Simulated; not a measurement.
# TiGe2N4 bilayer (AB) in a perpendicular field, part 3 of 4

Wanted: the out-of-plane response of the TiGe2N4 bilayer (AB). A positive field points along +c.

Plane-wave DFT, LDA, built-in PAW (the session's first sound run).

So far. Step 8 (Atoms held, field -0.25 V/Å): The dipole is -0.173 e·Å, -0.179 e·Å from its value without field, and the gap 0.594 eV.

## Step 9: Response, atoms held

This step: plane-wave DFT, LDA, built-in PAW; response to a field along the normal, atoms held.

The dipoles give the slope, and the difference of two potentials shows where the field is screened.

This step gave:

```
equivalent conductor thickness p/(ε₀AE) : 16.52 Å
distance between the outer atoms        : 17.14 Å
```

Dipole of the cell against applied field:

```
applied field (V/Å)  dipole of the cell (e·Å)
             -0.250                    -0.173
             -0.030                   -0.0148
              0.000                   0.00663
              0.030                    0.0280
              0.150                     0.114
              0.250                     0.185
```

Local field over the applied field, running mean. From the potentials at -0.03 and 0.03 V/Å; running mean over 2.5 Å. The local field over applied field by z:

z (Å), local field over applied field and a bar:
```
        5      0.999 ##############################
        6      0.984 ##############################
        7      0.870 ##########################
        8      0.568 ################
        9      0.260 #######
       10      0.135 ###
       11      0.101 ##
       12      0.060 
       13      0.050 
       14      0.091 #
       15      0.119 ##
       16      0.200 #####
       17      0.355 ##########
       18      0.369 ##########
       19      0.219 #####
       20      0.125 ##
       21      0.095 #
       22      0.057 
       23      0.054 
       24      0.099 ##
       25      0.129 ##
       26      0.232 ######
       27      0.520 ###############
       28      0.837 #########################
       29      0.977 #############################
       30      0.998 ##############################
```

The induced electron density oscillates, so the rows of the table below give means over windows of 1 Å about each position, cut where the curve ends. Its first 14 maxima inside the range that stand out by 2 % of the span (Å: e/Å³ per V/Å): 8.2: 0.00372, 9.2: 0.00173, 10.5: 0.00101, 11.6: 0.00160, 13.0: 0.00116, 14.1: 7.7e-5, 15.4: 0.00158, 16.3: -5.4e-4, 18.3: 0.00279, 19.2: 0.00163, 20.6: 9.4e-4, 21.5: 0.00156, 23.0: 0.00121, 24.0: 8.5e-5. Its first 14 minima: 8.9: 6.4e-4, 9.8: -0.00173, 11.1: -8.2e-5, 12.2: -0.00121, 13.6: -0.00156, 14.5: -9.2e-4, 16.0: -0.00158, 16.8: -0.00282, 18.9: 5.3e-4, 19.8: -0.00162, 21.1: -8.2e-5, 22.1: -0.00116, 23.6: -0.00161, 24.6: -0.00100.

Electrons, planar mean, per unit field. Table of induced electron density by z; means over each step:

| z (Å) | induced electron density (e/Å³ per V/Å) |
| --- | --- |
| 5 | 6.8e-6 |
| 6 | 8.6e-5 |
| 7 | 8.0e-4 |
| 8 | 0.00303 |
| 9 | 0.00128 |
| 10 | -6.2e-4 |
| 11 | 6.5e-4 |
| 12 | -1.9e-4 |
| 13 | 4.3e-4 |
| 14 | -6.8e-4 |
| 15 | 3.4e-4 |
| 16 | -7.4e-4 |
| 17 | -0.00199 |
| 18 | 0.00175 |
| 19 | 0.00107 |
| 20 | -5.6e-4 |
| 21 | 6.4e-4 |
| 22 | -2.6e-4 |
| 23 | 3.8e-4 |
| 24 | -7.1e-4 |
| 25 | 4.2e-4 |
| 26 | -8.9e-4 |
| 27 | -0.00308 |
| 28 | -0.00103 |
| 29 | -1.2e-4 |
| 30 | -9.8e-6 |

The smaller of the gaps on the path and on the k-mesh, counted as 0 under 0.03 eV. Table of gap by applied field:

```
applied field (V/Å)  gap (eV)
             -0.250     0.594
             -0.030     0.888
              0.000     0.924
              0.030     0.957
              0.150     0.961
              0.250     0.842
```

By hand: between -0.03 and 0.03 V/Å the dipole changes by 0.04280 e·Å, a slope of 0.7134 e·Å²/V. A perfect conductor of thickness t has p = ε₀AEt, so t = 180.95 × 0.7134 / 7.816 = 16.52 Å (e/ε₀ = 180.95 V·Å, A in Å²).

The induced dipole is that of a conductor 16.52 Å thick.

## Step 10: With spin-orbit coupling, k-mesh 12×12×1

This step: plane-wave DFT, PBE, fully relativistic PAW with spin-orbit coupling.

Heavy atoms split their bands by spin-orbit coupling, so this run uses fully relativistic files and two-component states.

input.yaml reads:

```yaml
crystal:
  lattice:
    - [3.0041045441, 0.0, 0.0]
    - [-1.5020522721, 2.6016308508, 0.0]
    - [0.0, 0.0, 35.1366264791]
  atoms:
    - { symbol: "N", position: [0.0, 0.0, 0.2561429739] }
    - { symbol: Ge, position: [0.3333333333, 0.6666666667, 0.2731012006] }
    - { symbol: "N", position: [0.3333333333, 0.6666666667, 0.3258886073] }
    - { symbol: Ti, position: [0.0, 0.0, 0.3581760224] }
    - { symbol: "N", position: [0.3333333333, 0.6666666667, 0.3904602757] }
    - { symbol: Ge, position: [0.3333333333, 0.6666666667, 0.4432360811] }
    - { symbol: "N", position: [0.0, 0.0, 0.4601239807] }
    - { symbol: "N", position: [0.3333333333, 0.6666666667, 0.5398085599] }
    - { symbol: Ge, position: [0.6666666667, 0.3333333333, 0.5567558397] }
    - { symbol: "N", position: [0.6666666667, 0.3333333333, 0.6095369579] }
    - { symbol: Ti, position: [0.3333333333, 0.6666666667, 0.6418296507] }
    - { symbol: "N", position: [0.6666666667, 0.3333333333, 0.6741115609] }
    - { symbol: Ge, position: [0.6666666667, 0.3333333333, 0.7268991099] }
    - { symbol: "N", position: [0.3333333333, 0.6666666667, 0.7438570261] }
kpoints:
  mp_grid: { grid: [12, 12, 1] }
  band_path:
    path: [[0, 0, 0], [0.5, 0, 0], [0.33333333, 0.33333333, 0], [0, 0, 0]]
    npoints: 16
hamiltonian:
  xc: pbe
  pseudopotentials: { kind: paw_fr }
magnetization:
  noncollinear: true
  spin_orbit: true
scf:
  occupations: { method: fermi_dirac, width: 0.05 }
  convergence: { dr2_threshold: 1.0e-09 }
efield:
  axis: 3
  dipole_correction: true
  ramp_position: 0.97
  ramp_width: 0.06
  amplitude: 0
output:
  write_potential: true
  write_density: true
  volumetric_format: npy
```

Run with:

```sh
$ dft run input.yaml --threads 4 --pin off --max-ram 12288MiB --backend cpu --events-out ev --progress --plain --runs-dir out
```

Numbers of over 12 decimals in the logs are rounded to 6 here.

Output:

```text
[...]
non-collinear run that drives no moment, with spin-orbit: no starting moment large enough to seed its density (crystal.atoms[].spin), no starting occupations that ask for one, no magnetisation constraint and no magnetic field, so the semilocal B_xc is pinned to zero
Crystal: 14 atoms, lattice volume = 274.613 Å³
Basis set: ecut = 420 eV, 5181 PW (Γ)
Bands: 148, of which v1, the nominal top of the filled ones, is band 120 counted from 1 (119 counted from 0)
Symmetry: 6 space group operations + 6 with time reversal
[...]
k-points: 19 of 144 (time reversal used)
Projection manifold: j_resolved (fully-relativistic pseudo-atomic orbitals)
[...]
SCF iter   1: F=—  HF=-25274.208997 eV  |F-HF|=—  |Δ(HF+E_count)|=         —  Δρ=1.47e-1  dr2=6.79e1  dr2_m=0.00e0 (ungated)  ethr=3.10e-3  |M|=0.00e0 ∫|m|=0.00e0 μB  |m|>n=0.0e0 m-floor=0.0e0 τ_xc=0.0e0  β_m=0.30  p=-0.000 e·Å  D=-3.86e-9 V/Å  ΔV_dip=0.00 eV  dr2_dipole=6.66e-5  V_vac-E_F(+/−)=9.20/9.20 eV  ⟨swp⟩=7.1  Hψ=13920  notcnv=0  defer=164
[...]
spin=Noncollinear: Resta preconditioning applied to the charge; magnetization (m_x, m_y, m_z) channels mix plain (no charge-response kernel on spin).
SCF iter   2: F=—  HF=-25258.562804 eV  |F-HF|=—  |Δ(HF+E_count)|=    1.56e1  Δρ=4.86e-2  dr2=8.75e0  dr2_m=0.00e0 (ungated)  ethr=3.10e-3  |M|=0.00e0 ∫|m|=0.00e0 μB  |m|>n=0.0e0 m-floor=0.0e0 τ_xc=0.0e0  β_m=0.34  p=0.002 e·Å  D=1.47e-3 V/Å  ΔV_dip=-0.05 eV  dr2_dipole=8.59e-5  V_vac-E_F(+/−)=8.50/8.55 eV  ⟨swp⟩=3.7  Hψ=6176  notcnv=0  defer=452
[...]
SCF iter  17: F=-25256.485725 eV  HF=-25256.485725 eV  |F-HF|=9.46e-11  |Δ(HF+E_count)|=  7.28e-12  Δρ=2.37e-7  dr2=3.69e-10  dr2_m=0.00e0 (ungated)  ethr=1.00e-12  |M|=0.00e0 ∫|m|=0.00e0 μB  |m|>n=0.0e0 m-floor=0.0e0 τ_xc=0.0e0  p=0.007 e·Å  D=4.34e-3 V/Å  ΔV_dip=-0.15 eV  dr2_dipole=2.59e-12  V_vac-E_F(+/−)=5.97/6.12 eV  ⟨swp⟩=1.3  Hψ=6285  notcnv=0
SCF 1 converged in 17 iterations: F = -25256.485725 eV  dr2 = 3.69e-10
[...]
SCF converged after 17 iterations
Magnetization: |M| = 0.0000 μB,  M = (+0.0000, +0.0000, +0.0000) μB
Absolute magnetization: 0.0000 μB (∫|m|)
  site 0: m = (+0.0000, +0.0000, +0.0000) μB, |m| = 0.0000 μB  (R = 0.76 Å)
  site 1: m = (+0.0000, +0.0000, +0.0000) μB, |m| = 0.0000 μB  (R = 0.76 Å)
  site 2: m = (+0.0000, +0.0000, +0.0000) μB, |m| = 0.0000 μB  (R = 0.77 Å)
  site 3: m = (+0.0000, +0.0000, +0.0000) μB, |m| = 0.0000 μB  (R = 0.85 Å)
  site 4: m = (+0.0000, +0.0000, +0.0000) μB, |m| = 0.0000 μB  (R = 0.76 Å)
  site 5: m = (+0.0000, +0.0000, +0.0000) μB, |m| = 0.0000 μB  (R = 0.76 Å)
  site 6: m = (+0.0000, +0.0000, +0.0000) μB, |m| = 0.0000 μB  (R = 0.76 Å)
  site 7: m = (+0.0000, +0.0000, +0.0000) μB, |m| = 0.0000 μB  (R = 0.76 Å)
  site 8: m = (+0.0000, +0.0000, +0.0000) μB, |m| = 0.0000 μB  (R = 0.76 Å)
  site 9: m = (+0.0000, +0.0000, +0.0000) μB, |m| = 0.0000 μB  (R = 0.77 Å)
  site 10: m = (+0.0000, +0.0000, +0.0000) μB, |m| = 0.0000 μB  (R = 0.85 Å)
  site 11: m = (+0.0000, +0.0000, +0.0000) μB, |m| = 0.0000 μB  (R = 0.77 Å)
  site 12: m = (+0.0000, +0.0000, +0.0000) μB, |m| = 0.0000 μB  (R = 0.76 Å)
  site 13: m = (+0.0000, +0.0000, +0.0000) μB, |m| = 0.0000 μB  (R = 0.76 Å)
Free energy (F): -25256.485725 eV
[...]
Internal energy: -25256.485715 eV  (E = F + TS)
E sigma→0 (E₀):  -25256.485720 eV
Entropy (-TS):   -0.000010 eV (-0.001 meV/atom)
Fermi energy:    3.678006 eV
Dipole field:    D = 0.004339 V/Å  (p = 0.006584 e·Å, saw-weighted, corrected)
Work function:   Φ+ = 5.9667 eV   Φ− = 6.1192 eV
[...]
--- Band table (eV; the first three rows and the last of 19) ---
  k-point 0: bands = [... 116 lower, 2.5770, 2.5770, 3.1149, 3.1149, 4.9184, 4.9184, 5.1363, 5.1363, ... 24 higher]
  k-point 1: bands = [... 116 lower, 2.8109, 2.8115, 3.1884, 3.1889, 5.0901, 5.0903, 5.2620, 5.2622, ... 24 higher]
  k-point 2: bands = [... 116 lower, 2.8243, 2.8253, 3.1011, 3.1019, 4.9438, 4.9439, 5.0940, 5.0941, ... 24 higher]
  k-point 18: bands = [... 116 lower, 2.5784, 2.5862, 2.7255, 2.7332, 4.5918, 4.6261, 4.7423, 4.7766, ... 24 higher]
```

Wall time 3.3 min (4 threads of Intel Xeon Platinum 8488C (Sapphire Rapids), shared host); peak memory 3.9 GiB.

This step gave:

* dipole along the normal: 0.006584 e·Å
* gap along the path: 1.046 eV
* smallest direct gap along the path: 1.677 eV
* step between the vacuum levels: -0.1525 eV
* ionisation energy, upper face: 6.451 eV
* electron affinity, upper face: 5.405 eV
* ionisation energy, lower face: 6.604 eV
* gap, the smaller of path and mesh: 1.046 eV

Electronic bands along the path, in eV, zero at the Fermi level of the run, which the smearing sets inside the gap:

```
  point  band 117  band 118  band 119  band 120  band 121  band 122  band 123  band 124
      Γ     -1.10     -1.10     -0.56     -0.56      1.24      1.24      1.46      1.46
halfway     -1.08     -1.08     -0.85     -0.85      0.86      0.86      1.01      1.01
      M     -1.50     -1.50     -1.35     -1.35      0.56      0.56      0.72      0.72
halfway     -1.41     -1.40     -1.23     -1.23      0.67      0.69      0.82      0.84
      K     -1.10     -1.09     -0.95     -0.94      0.91      0.95      1.06      1.10
halfway     -1.16     -1.16     -0.98     -0.98      0.71      0.71      0.86      0.87
      Γ     -1.10     -1.10     -0.56     -0.56      1.24      1.24      1.46      1.46
```

The gap is 1.05 eV, with the valence edge 6.45 eV and the conduction edge 5.40 eV under the upper vacuum level.

## Step 11: With spin-orbit coupling, k-mesh 12×12×1, field 0.2 V/Å

The same in a field along the normal.

input.yaml, as its differences from that of step 10:

```diff
@@ -22,5 +22,3 @@
   mp_grid: { grid: [12, 12, 1] }
-  band_path:
-    path: [[0, 0, 0], [0.5, 0, 0], [0.33333333, 0.33333333, 0], [0, 0, 0]]
-    npoints: 16
+  band_path: { path: [[0, 0, 0], [0.12, 0, 0]], npoints: 24 }
 hamiltonian:
@@ -37,5 +35,5 @@
   dipole_correction: true
-  ramp_position: 0.97
-  ramp_width: 0.06
-  amplitude: 0
+  ramp_position: 0.9547
+  ramp_width: 0.0905
+  amplitude: 0.2
 output:
```

Output:

```text
[...]
Crystal: 14 atoms, lattice volume = 274.613 Å³
Basis set: ecut = 420 eV, 5181 PW (Γ)
Bands: 148, of which v1, the nominal top of the filled ones, is band 120 counted from 1 (119 counted from 0)
Symmetry: 6 space group operations + 6 with time reversal
[...]
k-points: 19 of 144 (time reversal used)
[...]
k-point 0: bands = [... 116 lower, 2.5713, 2.5713, 3.1217, 3.1217, 4.8985, 4.8985, 5.1542, 5.1542, ... 24 higher]
  k-point 1: bands = [... 116 lower, 2.8007, 2.8016, 3.1990, 3.1994, 5.0669, 5.0672, 5.2837, 5.2837, ... 24 higher]
  k-point 2: bands = [... 116 lower, 2.8099, 2.8111, 3.1161, 3.1165, 4.9199, 4.9201, 5.1171, 5.1172, ... 24 higher]
  k-point 18: bands = [... 116 lower, 2.5493, 2.5570, 2.7611, 2.7690, 4.5684, 4.6027, 4.7649, 4.7992, ... 24 higher]
[key lines of the parts left out:]
SCF converged after 20 iterations
Magnetization: |M| = 0.0000 μB,  M = (+0.0000, +0.0000, +0.0000) μB
Free energy (F): -25256.501237 eV
Fermi energy:    3.674240 eV
Dipole field:    D = 0.097894 V/Å  (p = 0.148565 e·Å, saw-weighted, corrected)
```

Elapsed: 2.7 min, on 4 threads; peak memory 3.9 GiB.

This step gave:

```
dipole along the normal            : 0.1486 e·Å
gap along the path                 : 1.695 eV
smallest direct gap along the path : 1.777 eV
gap, the smaller of path and mesh  : 1.021 eV
```

The dipole is 0.149 e·Å, and the gap 1.021 eV.

## Step 12: Spin splitting near the zone centre

This step: plane-wave DFT, PBE, fully relativistic PAW with spin-orbit coupling; spin splitting near the zone centre.

Levels that meet at the zone centre are followed outwards; a split that grows in proportion to k gives the Rashba parameter as ΔE/2k.

Numbers from this step:

| Quantity | Value |
| --- | --- |
| largest split over 2k that stays linear in k | 0.02691 eV Å |

Groups of levels that meet at the zone centre and whose split, tested at two k, grows in proportion to k or stays under 1 meV; groups that fail this test are left out. Spin splitting, by row:

```
level at the first point (eV from the Fermi level)  states  split at k = 0.024 1/A (eV)  split over 2k (eV Å)
                                            -2.425       2                      3.00e-4                     0
                                            -2.409       2                      1.00e-4                     0
                                            -2.224       2                       0.0013               0.02691
                                            -2.196       2                      1.00e-4                     0
                                            -1.412       2                            0                     0
                                            -1.398       2                            0                     0
                                            -1.213       2                      1.00e-4                     0
                                            -1.199       2                            0                     0
                                            -1.103       2                      2.00e-4                     0
                                           -0.5525       2                            0                     0
                                             1.224       2                            0                     0
                                              1.48       2                            0                     0
```

(Continued in part 4 of 4.)

[Logs are printed without paths, hosts, clocks, repeated set-up lines and the standing remarks that a program may print on its own settings, such as how far it seeks lower states.]

[Hosts, paths, dates, database ids (printed as entryN), source tags and the programs' standing remarks are cut or masked in the printed files.]

[Maps of the electrostatic potential energy from the program leave out the sawtooth potential of an applied field or a dipole correction, so their vacuum need not be flat; planar profiles and work functions include it.]
